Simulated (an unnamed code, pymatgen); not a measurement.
# An unknown phase: cell and symmetry from its lines

Radiation: Cu Kα (mean) X-rays, λ = 1.54184 Å. One phase. Its formula is Li3FeSI2F.

The pattern is calculated, not measured: kinematic powder X-ray diffraction, neutral independent atoms without anomalous dispersion, Lorentz-polarisation factor of an unpolarised beam without monochromator (pymatgen; no thermal factor). Listed are lines of intensity 1 or more between 5° and 75°, the first 28.

| 2θ (°) | I |
| --- | --- |
| 7.570 | 12.8 |
| 15.174 | 34.3 |
| 22.846 | 21.4 |
| 24.120 | 90.9 |
| 28.619 | 100.0 |
| 30.623 | 45.5 |
| 33.463 | 15.4 |
| 34.373 | 82.9 |
| 35.248 | 1.3 |
| 37.766 | 15.6 |
| 39.355 | 48.1 |
| 41.674 | 16.6 |
| 45.990 | 3.8 |
| 46.692 | 53.8 |
| 49.401 | 28.4 |
| 51.983 | 6.6 |
| 52.593 | 1.5 |
| 53.208 | 12.4 |
| 55.047 | 3.9 |
| 55.088 | 7.2 |
| 55.705 | 18.4 |
| 58.090 | 25.5 |
| 59.229 | 1.5 |
| 59.249 | 25.5 |
| 60.948 | 10.2 |
| 60.987 | 4.9 |
| 63.758 | 3.4 |
| 64.913 | 22.0 |

Find the lattice, the cell and the symmetry.

A cell with tetragonal axes accounts for every line: 1/d² = (h² + k²)/a² + l²/c². Least squares over the listed lines gives 1/a² = 0.073453 and 1/c² = 0.007333 Å⁻².

| 2θ (°) | 1/d² obs | hkl | 1/d² calc |
| --- | --- | --- | --- |
| 7.570 | 0.00733 | 001 | 0.00733 |
| 15.174 | 0.02933 | 002 | 0.02933 |
| 22.846 | 0.06600 | 003 | 0.06600 |
| 24.120 | 0.07345 | 100 | 0.07345 |
| 28.619 | 0.10279 | 102 | 0.10279 |
| 30.623 | 0.11733 | 004 | 0.11733 |
| 33.463 | 0.13945 | 103 | 0.13945 |
| 34.373 | 0.14691 | 110 | 0.14691 |
| 35.248 | 0.15424 | 111 | 0.15424 |
| 37.766 | 0.17624 | 112 | 0.17624 |
| 39.355 | 0.19078 | 104 | 0.19078 |
| 41.674 | 0.21290 | 113 | 0.21290 |
| 45.990 | 0.25678 | 105 | 0.25678 |
| 46.692 | 0.26424 | 114 | 0.26423 |
| 49.401 | 0.29382 | 200 | 0.29381 |
| 51.983 | 0.32315 | 202 | 0.32315 |
| 52.593 | 0.33023 | 115 | 0.33023 |
| 53.208 | 0.33744 | 106 | 0.33744 |
| 55.047 | 0.35932 | 007 | 0.35931 |
| 55.088 | 0.35981 | 203 | 0.35981 |
| 55.705 | 0.36727 | 210 | 0.36727 |
| 58.090 | 0.39660 | 212 | 0.39660 |
| 59.229 | 0.41088 | 116 | 0.41089 |
| 59.249 | 0.41114 | 204 | 0.41114 |
| 60.948 | 0.43276 | 107 | 0.43277 |
| 60.987 | 0.43326 | 213 | 0.43326 |
| 63.758 | 0.46931 | 008 | 0.46931 |
| 64.913 | 0.48459 | 214 | 0.48459 |

Cell: a = 3.6897 Å, c = 11.6778 Å; volume 159.0 Å³.

In the true structure no condition holds for general hkl: the lattice is primitive. The space group sets no further condition on zones or rows. Absences alone leave P4, P-4, P4/m, P422, P4mm, P-42m, P-4m2 and P4/mmm; intensities must choose among them.

In the model, 1 formula unit of Li3FeSI2F fills the cell, 19.9 Å³ a site, density 3.99 g/cm³.

Structure used (Li3FeSI2F, P4/mmm (no. 123)):

| site | atom | x | y | z |
| --- | --- | --- | --- | --- |
| 2g | I | 0 | 0 | 0.7327 |
| 1a | Fe | 0 | 0 | 0 |
| 1c | S | 1/2 | 1/2 | 0 |
| 1d | F | 1/2 | 1/2 | 1/2 |
| 2h | Li | 1/2 | 1/2 | 0.6589 |
| 1b | Li | 0 | 0 | 1/2 |

The structure is made up (other elements in a known structure type) and was relaxed with DFT (PBE) in that symmetry; it need not be stable.

Wall times of the underlying runs (Li3FeSI2F), all on 4 threads of Arm Neoverse V1, shared host:

| program | run | level | atoms | k-mesh | cutoff | wall time |
| --- | --- | --- | --- | --- | --- | --- |
| pymatgen | X-ray powder pattern | – | – | – | – | 1.4 s |
| unnamed code | cell relaxation | PBE, spin-polarised | 8 | 7×7×3 | 420 eV | 69 s |

[A formula made up here can match a known compound.]
